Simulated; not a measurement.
# Simulated STM of Pb(310), part 3 of 4

What would an STM show on Pb(310) at several biases?

Plane-wave DFT, LDA, built-in PAW (the session's first sound run).

So far, work function, upper face (eV): step 2 (relaxation) 4.04; step 3 (band densities for the images) 4.05.

## Step 4: Another functional: hamiltonian.xc = "rpbe"

This step: plane-wave DFT, RPBE, built-in PAW; Tersoff-Hamann images, but for the change named below.

The geometry is kept and the functional is RPBE; other changes against the main runs: but for the change named below files.

input.yaml

```yaml
crystal:
  lattice:
    - [4.95, 0.0, 0.0]
    - [0.0, 7.82663721, 0.0]
    - [0.0, 0.0, 25.6093009298]
  atoms:
    - { symbol: Pb, position: [0.5, 0.9, 0.331910661] }
    - { symbol: Pb, position: [0.0, 0.2, 0.362472359] }
    - { symbol: Pb, position: [0.5, 0.5, 0.393034057] }
    - { symbol: Pb, position: [0.0, 0.8, 0.423595755] }
    - { symbol: Pb, position: [0.5, 0.0984892817, 0.4447371657] }
    - { symbol: Pb, position: [0.0, 0.3991096361, 0.4755154767] }
    - { symbol: Pb, position: [0.5, 0.6933805367, 0.5137020866] }
    - { symbol: Pb, position: [0.0, -0.0056957999, 0.5375014072] }
    - { symbol: Pb, position: [0.5, 0.2973867561, 0.5670003035] }
    - { symbol: Pb, position: [0.0, 0.5949323729, 0.5952138639] }
    - { symbol: Pb, position: [0.5, 0.9155007623, 0.6232163711] }
    - { symbol: Pb, position: [0.0, 0.2038681212, 0.645660805] }
kpoints:
  mp_grid: { grid: [12, 8, 1] }
hamiltonian:
  xc: rpbe
scf:
  occupations: { method: fermi_dirac, width: 0.05 }
  convergence: { dr2_threshold: 1.0e-09 }
  n_extra_bands: 25
efield:
  axis: 3
  dipole_correction: true
  ramp_position: 0.97
  ramp_width: 0.06
output:
  band_densities: [{ e_range: [-0.4, 0] }, { e_range: [0, 0.4] }]
  write_potential: true
  write_density: true
  volumetric_format: npy
```

The run is started by

```console
> dft run input.yaml --threads 4 --pin off --max-ram 6144MiB --backend cpu --events-out ev --progress --plain --runs-dir out
```

Numbers of over 12 decimals in the logs are rounded to 6 here.

Output:

```text
[...]
Crystal: 12 atoms, lattice volume = 992.152 Å³
Basis set: ecut = 420 eV, 19359 PW (Γ)
Bands: 109, of which v1, the nominal top of the filled ones, is band 84 counted from 1 (83 counted from 0)
Symmetry: 2 space group operations
[...]
k-points: 35 of 96 (time reversal used)
[...]
SCF iter   1: F=—  HF=-143058.144661 eV  |F-HF|=—  |Δ(HF+E_count)|=         —  Δρ=1.44e-3  dr2=3.30e-2  ethr=1.77e-3  p=-0.010 e·Å  D=-1.75e-3 V/Å  ΔV_dip=0.04 eV  dr2_dipole=2.59e-6  V_vac-E_F(+/−)=3.51/3.46 eV  ⟨swp⟩=6.9  Hψ=15927  notcnv=0  defer=267
[...]
SCF iter   9: F=-143058.142072 eV  HF=-143058.142072 eV  |F-HF|=5.82e-10  |Δ(HF+E_count)|=   7.60e-9  Δρ=2.11e-7  dr2=7.67e-10  ethr=1.00e-12  p=-0.010 e·Å  D=-1.85e-3 V/Å  ΔV_dip=0.05 eV  dr2_dipole=2.21e-12  V_vac-E_F(+/−)=3.61/3.56 eV  ⟨swp⟩=13.1  Hψ=22182  notcnv=0
SCF 1 converged in 9 iterations: F = -143058.142072 eV  dr2 = 7.67e-10
[...]
SCF converged after 9 iterations
Free energy (F): -143058.142072 eV
[...]
Internal energy: -143058.072888 eV  (E = F + TS)
E sigma→0 (E₀):  -143058.107480 eV
Entropy (-TS):   -0.069184 eV (-5.765 meV/atom)
Fermi energy:    1.816494 eV
Dipole field:    D = -0.001851 V/Å  (p = -0.010150 e·Å, saw-weighted, corrected)
Work function:   Φ+ = 3.6063 eV   Φ− = 3.5589 eV
[...]
--- Band table (eV; the first three rows and the last of 35) ---
  k-point 0: bands = [... 80 lower, 1.3850, 1.4525, 1.5035, 1.5782, 1.7404, 2.1382, 2.2605, 2.6698, ... 21 higher]
  k-point 1: bands = [... 80 lower, 0.9456, 1.0361, 1.5565, 1.8214, 2.0887, 2.1835, 2.2630, 2.4033, ... 21 higher]
  k-point 2: bands = [... 80 lower, 0.7744, 1.1751, 1.5614, 1.7170, 1.9839, 2.0803, 2.3589, 2.6610, ... 21 higher]
  k-point 34: bands = [... 80 lower, 0.7599, 0.7835, 0.8995, 0.9958, 1.0684, 1.1058, 2.3470, 2.3522, ... 21 higher]
--- Band densities, each state counted as filled ---
  window                                       electrons  max residual (eV)  cut levels
  e_range: [-0.4, 0]                            2.750000             3.6e-6           0
  e_range: [0, 0.4]                             3.187500             3.2e-5           0
```

Elapsed: 1.8 min, on 4 threads of Intel Xeon Platinum 8488C (Sapphire Rapids), shared host; peak memory 4.9 GiB; 7.1 min of CPU time.

Numbers from this step:

```yaml
energy_at_zero_smearing: -143058.1075 eV
work_function_upper_face: 3.606 eV
work_function_lower_face: 3.559 eV
dipole_along_the_normal: -0.01015 e·Å
decay_constant_at_minus_0p4_v: 1.037 Å⁻¹
decay_constant_at_plus_0p4_v: 0.9676 Å⁻¹
step_between_the_vacuum_levels: 0.04741 eV
```

Tip height over the top atom over a1 and a2. Constant current at the density 9.993e-05 e/Å^3, sample bias -0.4 V.

Ten even steps from '_' (2.17 Å) to '@' (3.51 Å):
```
************************************
++++++++++++++++******++++++++++++++
++++++++++++++++++++++++++++++++++++
==========++++++++++++++++++========
------========++++++++++========----
--------======================------
--------------==========------------
------------------------------------
------::::::::::::::::::::::::::----
------::::::::::......::::::::::----
------::::::..............::::::----
--------::::..__________..::::------
======----::..__________..::----====
++++++==----::..______..::----==++++
****++++==--::..______..::--==++++**
####****++==--::......::--==++****##
%%%%####**++==--::..::--==++**####%%
%%%%%%%%##**++==--::--==++**##%%%%%%
@@@@@@%%####**==------==**####%%@@@@
@@@@@@%%%%##**++======++**##%%%%@@@@
@@@@@@@@%%##**++======++**##%%@@@@@@
@@@@@@@@%%####**++++++**####%%@@@@@@
@@@@@@@@%%####**++++++**####%%@@@@@@
@@@@@@%%%%##****++++++****##%%%%@@@@
@@@@%%%%####****++++++****####%%%%@@
%%%%%%######******++******######%%%%
########**********************######
```
Columns: a1 from 0 to 0.944; rows upwards: a2 from 0 to 0.963.

Tip height over the top atom over a1 and a2. Constant current at the density 1.875e-04 e/Å^3, sample bias +0.4 V.

Ten even steps from '_' (1.94 Å) to '@' (3.60 Å):
```
****++++++++++++++++++++++++++++++**
==============++++++++++============
--------======================------
::::::------==============------::::
....::::::----==========----::::::..
........::::--------------::::......
..........::::::------::::::........
............::::::::::::::..........
....................................
::::..........__________..........::
::::::::....______________....::::::
--------::::..__________..::::------
++======----::..______..::----======
****++++====--::......::--====++++**
####******++==--::::::--==++******##
%%%%####****++====--====++****####%%
%%%%%%%%####**++======++**####%%%%%%
@@@@@@%%%%##****++++++****##%%%%@@@@
@@@@@@@@%%%%##****++****##%%%%@@@@@@
@@@@@@@@%%%%##**********##%%%%@@@@@@
@@@@@@@@%%%%####******####%%%%@@@@@@
@@@@@@@@%%%%####******####%%%%@@@@@@
@@@@@@@@%%%%##**********##%%%%@@@@@@
@@@@@@%%%%####****++****####%%%%@@@@
%%%%%%%%####****++++++****####%%%%%%
%%%%######****++++++++++****######%%
####********++++++++++++++********##
```
Columns: a1 from 0 to 0.944; rows upwards: a2 from 0 to 0.963.

The work function comes to 3.61 eV, -0.44 eV from the first level.

## Step 5: Another functional: hamiltonian.xc = "r2scan"

This step: plane-wave DFT, r2SCAN, built-in PAW; Tersoff-Hamann images, but for the change named below.

The geometry is kept and the functional is r2SCAN; other changes against the main runs: but for the change named below files and cutoff 420 → 500.

input.yaml, as its differences from that of step 4:

```diff
@@ -21,3 +21,3 @@
 hamiltonian:
-  xc: rpbe
+  xc: r2scan
 scf:
```

Output:

```text
[...]
Crystal: 12 atoms, lattice volume = 992.152 Å³
Basis set: ecut = 500 eV, 25095 PW (Γ), exchange–correlation on 160×240×768 points (64 copies of the dense FFT grid, shifted against one another)
Bands: 109, of which v1, the nominal top of the filled ones, is band 84 counted from 1 (83 counted from 0)
Symmetry: 2 space group operations
[...]
k-points: 35 of 96 (time reversal used)
[...]
SCF iter   1: F=—  HF=-143048.202810 eV  |F-HF|=—  |Δ(HF+E_count)|=         —  Δρ=4.23e-3  dr2=1.41e-1  dr2_τ=1.52e-2  ethr=1.77e-3  p=-0.010 e·Å  D=-1.75e-3 V/Å  ΔV_dip=0.04 eV  dr2_dipole=1.41e-4  V_vac-E_F(+/−)=3.73/3.68 eV  ⟨swp⟩=6.8  Hψ=15933  notcnv=0  defer=288
[...]
SCF iter  11: F=-143048.222035 eV  HF=-143048.222035 eV  |F-HF|=1.75e-10  |Δ(HF+E_count)|=  8.73e-11  Δρ=3.75e-8  dr2=1.98e-11  dr2_τ=8.71e-13  ethr=1.00e-12  p=-0.012 e·Å  D=-2.17e-3 V/Å  ΔV_dip=0.06 eV  dr2_dipole=9.38e-15  V_vac-E_F(+/−)=3.82/3.77 eV  ⟨swp⟩=2.0  Hψ=8600  notcnv=0
SCF 1 converged in 11 iterations: F = -143048.222035 eV  dr2 = 1.98e-11
[...]
WARN: The input density's exchange-correlation potential varies sharply where the density is thin. Do not read a vacuum level from v_tot or v_xc, or from such a field of the output density. On a cell that repeats whose density bears no net charge and no dipole along the vacuum's axis use v_es (v_loc + v_h of the components); under efield.dipole_correction with no amplitude use v_es + v_field, which holds any external [...]
SCF converged after 11 iterations
an eigenvalue changed by more than its tolerance at an iteration that met the thresholds in force, so the SCF went on 1 time: the last check found none over its tolerance
Free energy (F): -143048.222035 eV
[...]
Internal energy: -143048.157340 eV  (E = F + TS)
E sigma→0 (E₀):  -143048.189688 eV
Entropy (-TS):   -0.064695 eV (-5.391 meV/atom)
Fermi energy:    1.600996 eV
Dipole field:    D = -0.002167 V/Å  (p = -0.011879 e·Å, saw-weighted, corrected)
Work function:   Φ+ = 3.8230 eV   Φ− = 3.7675 eV
[...]
--- Band table (eV; the first three rows and the last of 35) ---
  k-point 0: bands = [... 80 lower, 1.1152, 1.2587, 1.2737, 1.3346, 1.5487, 1.9404, 2.0953, 2.4671, ... 21 higher]
  k-point 1: bands = [... 80 lower, 0.6872, 0.7972, 1.3435, 1.5790, 1.9154, 1.9696, 2.1084, 2.2101, ... 21 higher]
  k-point 2: bands = [... 80 lower, 0.5154, 0.9272, 1.2948, 1.5003, 1.8100, 1.8793, 2.2094, 2.5431, ... 21 higher]
  k-point 34: bands = [... 80 lower, 0.4822, 0.5099, 0.6222, 0.7306, 0.8201, 0.8713, 2.1775, 2.1888, ... 21 higher]
--- Band densities, each state counted as filled ---
  window                                       electrons  max residual (eV)  cut levels
  e_range: [-0.4, 0]                            2.708333             2.3e-6           0
  e_range: [0, 0.4]                             2.937500             4.1e-6           0
```

The job ended after 3 min (4 threads; peak memory 5.5 GiB).

Numbers from this step:

- energy at zero smearing: -143048.1897 eV
- work function, upper face: 3.823 eV
- work function, lower face: 3.768 eV
- dipole along the normal: -0.01188 e·Å
- decay constant at -0.4 V: 1.111 Å⁻¹
- decay constant at +0.4 V: 1.044 Å⁻¹
- step between the vacuum levels: 0.05549 eV

Tip height over the top atom over a1 and a2. Constant current at the density 7.590e-05 e/Å^3, sample bias -0.4 V.

Values in Å, 12 rows by 16 columns, each cell a mean:
```
3.02 3.02 3.01 3.00 2.99 2.98 2.99 2.99 2.99 2.99 2.99 2.98 2.99 3.00 3.01 3.02
2.81 2.81 2.82 2.84 2.87 2.90 2.92 2.94 2.94 2.93 2.92 2.89 2.86 2.84 2.82 2.81
2.68 2.68 2.69 2.71 2.74 2.77 2.79 2.81 2.81 2.81 2.79 2.77 2.73 2.71 2.69 2.68
2.64 2.63 2.63 2.62 2.62 2.62 2.63 2.63 2.63 2.63 2.63 2.62 2.62 2.63 2.63 2.63
2.65 2.64 2.61 2.58 2.53 2.48 2.45 2.42 2.41 2.42 2.45 2.49 2.54 2.58 2.62 2.64
2.76 2.74 2.70 2.64 2.55 2.46 2.37 2.30 2.28 2.31 2.38 2.47 2.58 2.65 2.71 2.75
3.01 2.99 2.94 2.87 2.74 2.61 2.47 2.36 2.32 2.38 2.50 2.64 2.78 2.88 2.95 3.00
3.25 3.23 3.19 3.11 2.98 2.84 2.69 2.55 2.49 2.57 2.71 2.87 3.02 3.12 3.20 3.24
3.42 3.41 3.36 3.29 3.17 3.04 2.89 2.76 2.71 2.78 2.91 3.06 3.21 3.30 3.37 3.41
3.48 3.46 3.42 3.35 3.24 3.12 3.00 2.89 2.85 2.91 3.02 3.14 3.27 3.36 3.42 3.46
3.42 3.40 3.36 3.30 3.21 3.12 3.03 2.97 2.94 2.98 3.05 3.14 3.24 3.31 3.37 3.41
3.26 3.25 3.22 3.18 3.12 3.06 3.02 2.99 2.99 3.00 3.03 3.07 3.13 3.19 3.23 3.26
```
Columns: a1 from 0 to 0.95; rows upwards: a2 from 0 to 0.967.

Tip height over the top atom over a1 and a2. Constant current at the density 1.306e-04 e/Å^3, sample bias +0.4 V.

Ten even steps from '0' (2.11 Å) to '9' (3.56 Å), each cell a mean:
```
55555554444444555555
44444444444444444444
22233334444444333322
11122233333333322211
01111222333332221111
00111112222222111110
11111111111111111111
11111100000000011111
22221100000000011222
33332211000001122333
44443322100012233444
66655443222223445566
77776654433344566777
88887765544455677888
99988776555556778899
99998877655567788999
99999877666667789999
99999877666667789999
99998877665667788999
99888776655566778889
88877766555556677788
77766655555555566677
```
Columns: a1 from 0 to 0.95; rows upwards: a2 from 0 to 0.967.

The work function comes to 3.82 eV, -0.22 eV from the first level.

## Step 6: The same run with other settings

This step: plane-wave DFT, LDA, built-in PAW; Tersoff-Hamann images.

A run with a changed input: it repeats the earlier run that gave the images with kpoints.mp_grid.grid from [12, 8, 1] to [3, 2, 1]; its output block differs too.

input.yaml, as its differences from that of step 5:

```diff
@@ -19,5 +19,5 @@
 kpoints:
-  mp_grid: { grid: [12, 8, 1] }
+  mp_grid: { grid: [3, 2, 1] }
 hamiltonian:
-  xc: r2scan
+  xc: lda
 scf:
```

Output:

```text
[...]
Crystal: 12 atoms, lattice volume = 992.152 Å³
Basis set: ecut = 420 eV, 19359 PW (Γ)
Bands: 109, of which v1, the nominal top of the filled ones, is band 84 counted from 1 (83 counted from 0)
Symmetry: 2 space group operations
[...]
k-points: 4 of 6
[...]
SCF iter   1: F=—  HF=-139225.489633 eV  |F-HF|=—  |Δ(HF+E_count)|=         —  Δρ=3.34e-3  dr2=1.79e-1  ethr=1.77e-3  p=-0.010 e·Å  D=-1.75e-3 V/Å  ΔV_dip=0.04 eV  dr2_dipole=4.88e-5  V_vac-E_F(+/−)=4.06/4.02 eV  ⟨swp⟩=7.2  Hψ=2029  notcnv=0  defer=37
[...]
SCF iter  10: F=-139225.453340 eV  HF=-139225.453340 eV  |F-HF|=4.37e-10  |Δ(HF+E_count)|=   6.84e-9  Δρ=2.24e-7  dr2=7.85e-10  ethr=1.00e-12  p=-0.008 e·Å  D=-1.47e-3 V/Å  ΔV_dip=0.04 eV  dr2_dipole=1.03e-10  V_vac-E_F(+/−)=4.14/4.10 eV  ⟨swp⟩=13.8  Hψ=2295  notcnv=0
SCF 1 converged in 10 iterations: F = -139225.453340 eV  dr2 = 7.85e-10
[...]
SCF converged after 10 iterations
Free energy (F): -139225.453340 eV
[...]
Internal energy: -139225.383188 eV  (E = F + TS)
E sigma→0 (E₀):  -139225.418264 eV
Entropy (-TS):   -0.070152 eV (-5.846 meV/atom)
Fermi energy:    1.260705 eV
Dipole field:    D = -0.001473 V/Å  (p = -0.008075 e·Å, saw-weighted, corrected)
Work function:   Φ+ = 4.1415 eV   Φ− = 4.1038 eV
[...]
--- Band table (eV) ---
  k-point 0: bands = [... 80 lower, 0.9329, 0.9412, 1.0337, 1.1140, 1.2129, 1.6352, 1.7542, 2.1793, ... 21 higher]
  k-point 1: bands = [... 80 lower, 0.3252, 0.4777, 0.9728, 1.0323, 1.3736, 1.7610, 2.1427, 2.4161, ... 21 higher]
  k-point 2: bands = [... 80 lower, 0.2079, 0.3896, 0.9500, 1.3247, 1.4440, 2.1378, 2.5211, 2.6150, ... 21 higher]
  k-point 3: bands = [... 80 lower, 0.1414, 0.2282, 0.6572, 0.9708, 1.2891, 1.4341, 1.6453, 2.3770, ... 21 higher]
--- Band densities, each state counted as filled ---
  window                                       electrons  max residual (eV)  cut levels
  e_range: [-0.4, 0]                            3.666667             2.7e-6           0
  e_range: [0, 0.4]                             4.000000             6.0e-5           0
```

Elapsed: 14 s, on 4 threads; peak memory 1.9 GiB; 44 s of CPU time.

| quantity | this run | earlier run | difference |
| --- | --- | --- | --- |
| work function, upper face (eV) | 4.142 | 4.046 | 0.096 |
| work function, lower face (eV) | 4.104 | 3.993 | 0.11 |
| dipole along the normal (e·Å) | -0.008075 | -0.01131 | 0.0032 |
| decay constant at -0.4 V (Å⁻¹) | 1.102 | 1.117 | -0.015 |
| corrugation at -0.4 V, setpoint from 3 Å (Å) | 1.256 | 1.224 | 0.032 |
| decay constant at +0.4 V (Å⁻¹) | 1.109 | 1.053 | 0.056 |
| corrugation at +0.4 V, setpoint from 3 Å (Å) | 1.844 | 1.539 | 0.31 |

What moves beyond 0.01 in its unit (for the dipole 0.5 % and 5e-5 e·Å, for corrugations under 0.1 Å a tenth of their size): dipole along the normal (+0.00324 e·Å), corrugation at +0.4 V, setpoint from 3 Å (+0.306 Å), work function, lower face (+0.111 eV), work function, upper face (+0.0959 eV) and decay constant at +0.4 V (+0.0562 Å⁻¹), among others.

The change shows in the results, which are not taken further.

(Part 3 of 4 ends here.)

[Logs are printed without paths, hosts, clocks, repeated set-up lines and the standing remarks that a program may print on its own settings, such as how far it seeks lower states.]

[Hosts, paths, dates, database ids (printed as entryN), source tags and the programs' standing remarks are cut or masked in the printed files.]
